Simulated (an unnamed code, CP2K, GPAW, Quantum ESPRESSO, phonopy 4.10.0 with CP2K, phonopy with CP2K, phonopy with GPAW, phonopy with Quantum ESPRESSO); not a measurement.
# TlH3Pb (Pm-3m): modes at Γ in several programs, part 3 of 3

Aim: the zone-centre modes of TlH3Pb (Pm-3m) from the forces on displaced atoms, in more than one program.

Quantum ESPRESSO 7.5; DFT LDA, plane waves, GBRV ultrasoft pseudopotentials (first level; the others are named where they enter).

So far, highest optical zone-centre mode (no LO-TO term) (cm⁻¹): step 5 (force constants by phonopy, Quantum ESPRESSO LDA (own cell)) 254; step 8 (from forces to phonons, GPAW LDA (own cell)) 245.

The structure was built from a prototype and need not be the compound's stable phase.

## 12. From forces to phonons, CP2K LDA DZVP-MOLOPT-SR-GTH (own cell)

Level of this step: DFT LDA, Gaussian and plane waves, DZVP-MOLOPT-SR-GTH basis, GTH pseudopotentials (phonopy 4.10.0 with CP2K).

Input file phonons.py:

```python
import numpy as np
import phonopy

ph = phonopy.load('phonopy_disp.yaml', produce_fc=False, is_nac=False)
f = np.load('forces.npy')
ph.forces = f - f.mean(axis=1, keepdims=True)
ph.produce_force_constants()
ph.symmetrize_force_constants()
ph.run_qpoints([[0, 0, 0]])
print('THz', np.round(ph.qpoints.frequencies[0], 3))
ph.set_irreps([0, 0, 0], degeneracy_tolerance=0.05)
ph.show_irreps()
```

The run is started by

```console
$ python phonons.py
```

The log of the run:

```text
THz [-16.272 -16.272 -16.272  -0.     -0.      0.      1.336   1.336   1.336
   9.572   9.572   9.572  11.036  11.036  11.036]

-------------------------------
  Irreducible representations
-------------------------------
q-point: [0. 0. 0.]
Point group: m-3m
Point group at q-point: m-3m

Original rotation matrices:

     1         2         3         4         5         6
 --------  --------  --------  --------  --------  --------
  1  0  0  -1  0  0   0 -1  0   0  1  0  -1  0  0   1  0  0
  0  1  0   0 -1  0   1  0  0  -1  0  0   0 -1  0   0  1  0
  0  0  1   0  0 -1   0  0  1   0  0 -1   0  0  1   0  0 -1

     7         8         9        10        11        12
 --------  --------  --------  --------  --------  --------
[...]
13        14        15        16        17        18
 --------  --------  --------  --------  --------  --------
[...]
37        38        39        40        41        42
[...]
43        44        45        46        47        48
[...]
Transformation matrix:

 1.000  0.000  0.000
[...]
C2        sgd       C3        S6        C4        S4
[...]
C3        S6        C2        sgd       C3        S6
[...]
C4        S4        C3        S6        C4        S4
[...]
C3        S6        C2        sgd       C3        S6
 --------  --------  --------  --------  --------  --------
[...]
C2        sgd       C3        S6        C4        S4
 --------  --------  --------  --------  --------  --------
[...]
0  0 -1   0  0  1   0  0 -1   0  0  1   0  0 -1   0  0  1
  0 -1  0   0  1  0  -1  0  0   1  0  0   0  1  0   0 -1  0

Character table:

  1 ( -16.272): T1u
    ( 3,   0.0) ( 3, 180.0) ( 1,   0.0) ( 1, 180.0) ( 1, 180.0) ( 1,   0.0)
    ( 1,   0.0) ( 1, 180.0) ( 1, 180.0) ( 1,   0.0) ( 1, 180.0) ( 1,   0.0)
    ( 1, 180.0) ( 1,   0.0) ( 1, 180.0) ( 1,   0.0) ( 0,   0.0) ( 0,   0.0)
[...]
4 (  -0.000): T1u
[...]
7 (   1.336): T1u
[...]
10 (   9.572): T1u
[...]
13 (  11.036): T2u
[...]
( 0,   0.0) ( 0,   0.0) ( 1,   0.0) ( 1, 180.0) ( 0,   0.0) ( 0,   0.0)
    ( 1,   0.0) ( 1, 180.0) ( 0,   0.0) ( 0,   0.0) ( 1, 180.0) ( 1,   0.0)
```

Numbers from this step:

| Item | Value |
| --- | --- |
| highest optical zone-centre mode (no LO-TO term) | 368.1 cm⁻¹ |
| lowest optical zone-centre mode | -542.8 cm⁻¹ |

No LO-TO term; unit eigenvectors of the mass-weighted matrix. Modes at Γ, with each element's share of the kinetic energy (negative means imaginary):

| mode | frequency (cm⁻¹) | symmetry | Tl % | Pb % | H % |
| --- | --- | --- | --- | --- | --- |
| 1 | -542.8 | T1u | 0 | 1 | 99 |
| 2 | -542.8 | T1u | 0 | 1 | 99 |
| 3 | -542.8 | T1u | 0 | 1 | 99 |
| 4 | 0.0 | T1u | 49 | 50 | 1 |
| 5 | 0.0 | T1u | 49 | 50 | 1 |
| 6 | 0.0 | T1u | 49 | 50 | 1 |
| 7 | 44.6 | T1u | 50 | 47 | 2 |
| 8 | 44.6 | T1u | 50 | 47 | 2 |
| 9 | 44.6 | T1u | 50 | 47 | 2 |
| 10 | 319.3 | T1u | 0 | 2 | 98 |
| 11 | 319.3 | T1u | 0 | 2 | 98 |
| 12 | 319.3 | T1u | 0 | 2 | 98 |
| 13 | 368.1 | T2u | 0 | 0 | 100 |
| 14 | 368.1 | T2u | 0 | 0 | 100 |
| 15 | 368.1 | T2u | 0 | 0 | 100 |

Displacements in mode 3 (-542.8 cm⁻¹), the largest set to 1:
```
Tl1  0.00  0.00  0.00
Pb2  0.00  0.00  0.00
H3  -0.03  0.00  0.00
H4  -0.03  0.00  0.00
H5   1.00  0.00  0.00
```

Displacements in mode 15 (368.1 cm⁻¹), the largest set to 1:
```
Tl1  0.00  0.00  0.00
Pb2  0.00  0.00  0.00
H3   1.00  0.18  0.00
H4  -1.00  0.00  0.11
H5   0.00 -0.18 -0.11
```

The highest optical mode goes from 254 cm⁻¹ in the first level to 368 cm⁻¹, in a cell 2.1 % smaller, far more than the cell should explain.

## 13. Side by side: Quantum ESPRESSO LDA GBRV ultrasoft 40 (own cell) and CP2K LDA DZVP-MOLOPT-SR-GTH 800 (own cell)

Worked out from the results:

- root-mean-square difference: 205.9 cm⁻¹
- largest difference: 386.0 cm⁻¹

Optical modes, paired by symmetry label. Frequencies side by side, by row:

| q (reciprocal lattice) | mode | Quantum ESPRESSO LDA GBRV ultrasoft 40 (own cell) (cm⁻¹) | CP2K LDA DZVP-MOLOPT-SR-GTH 800 (own cell) (cm⁻¹) |
| --- | --- | --- | --- |
| 0 0 0 | 1 | -156.8 | -542.8 |
| 0 0 0 | 2 | -156.8 | -542.8 |
| 0 0 0 | 3 | -156.8 | -542.8 |
| 0 0 0 | 7 | 64.4 | 44.56 |
| 0 0 0 | 8 | 64.4 | 44.56 |
| 0 0 0 | 9 | 64.4 | 44.56 |
| 0 0 0 | 10 | 241.7 | 368.1 |
| 0 0 0 | 11 | 241.7 | 368.1 |
| 0 0 0 | 12 | 241.7 | 368.1 |
| 0 0 0 | 13 | 254.4 | 319.3 |
| 0 0 0 | 14 | 254.4 | 319.3 |
| 0 0 0 | 15 | 254.4 | 319.3 |

The largest difference on the solved modes is 386.0 cm⁻¹, 152 % of the first level's highest frequency, on a mode that goes from 157i to 543i cm⁻¹.

## 14. All levels side by side

Results are set side by side.

Optical modes at the zone centre, no LO-TO term. Levels:

| level | volume (Å³/atom) | highest (cm⁻¹) | median (cm⁻¹) | lowest optical (cm⁻¹) | imaginary modes |
| --- | --- | --- | --- | --- | --- |
| Quantum ESPRESSO LDA GBRV ultrasoft 40 (own cell) | 15.6 | 254.4 | 153 | -156.8 | 3 |
| GPAW LDA 650 (own cell) | 15.56 | 244.7 | 135.4 | -186.4 | 3 |
| CP2K LDA DZVP-MOLOPT-SR-GTH 800 (own cell) | 15.28 | 368.1 | 181.9 | -542.8 | 3 |

The highest mode spans 244.7 to 368.1 cm⁻¹ over the rows.

## 15. What came out

```
space group after relaxation                                                       : Pm-3m
highest and lowest optical mode, Quantum ESPRESSO LDA GBRV ultrasoft 40 (own cell) : 254 and -157 cm⁻¹
highest and lowest optical mode, GPAW LDA 650 (own cell)                           : 245 and -186 cm⁻¹
highest and lowest optical mode, CP2K LDA DZVP-MOLOPT-SR-GTH 800 (own cell)        : 368 and -543 cm⁻¹
highest optical zone-centre mode (no LO-TO term) (first level)                     : 254.4 cm⁻¹
```

With Quantum ESPRESSO LDA the optical modes of TlH3Pb at the zone centre run from 157i to 254 cm⁻¹, so the structure is a saddle point at this level. Each in its own relaxed cell, GPAW LDA 650 misses Quantum ESPRESSO LDA GBRV ultrasoft 40 by 9.0 %, and CP2K LDA DZVP-MOLOPT-SR-GTH 800, the farthest, misses it by 81 % of its highest frequency (root mean square). GPAW LDA 650 (own cell) and CP2K LDA DZVP-MOLOPT-SR-GTH 800 (own cell) stand 76 % apart by the same measure. Imaginary modes count as negative numbers here; near zero a small change of the force constants moves a frequency far, so these shares overstate differences in soft modes and another measure could rank the levels otherwise. Every level has imaginary modes at the zone centre, so this structure is a saddle point. These are harmonic frequencies at zero temperature: anharmonic shifts and linewidths and thermal expansion are left out. Spin-orbit coupling is left out, which can matter for the heavy elements here. In a metal the frequencies hang on the k mesh and the smearing, most of all near Kohn anomalies. The unnamed code's run uses PAW files made for PBE under another functional. The structure is a hypothetical one, built on a prototype. The electrons are smeared by 0.0999611 and 0.1 eV in the forces, which acts like an electron temperature; in a metal or semimetal, modes can move by several per cent with it and with the k mesh.

Wall times in the study that this comes from, which may hold more runs than are used here (LDA, TlH3Pb, 5 atoms), on shared hosts:

| program | run | k-mesh | cutoff | basis | supercell | hardware | wall time |
| --- | --- | --- | --- | --- | --- | --- | --- |
| unnamed code | SCF | 4×4×4 | 420 eV | – | – | 4 threads of Intel Xeon at 2.70GHz | 0.89 s |

[Host names and launcher messages were left out of these logs when they were recorded.]

[Logs are printed without paths, hosts, clocks, repeated set-up lines and the standing remarks that a program may print on its own settings, such as how far it seeks lower states.]

[Hosts, paths, dates, database ids (printed as entryN), source tags and the programs' standing remarks are cut or masked in the printed files.]
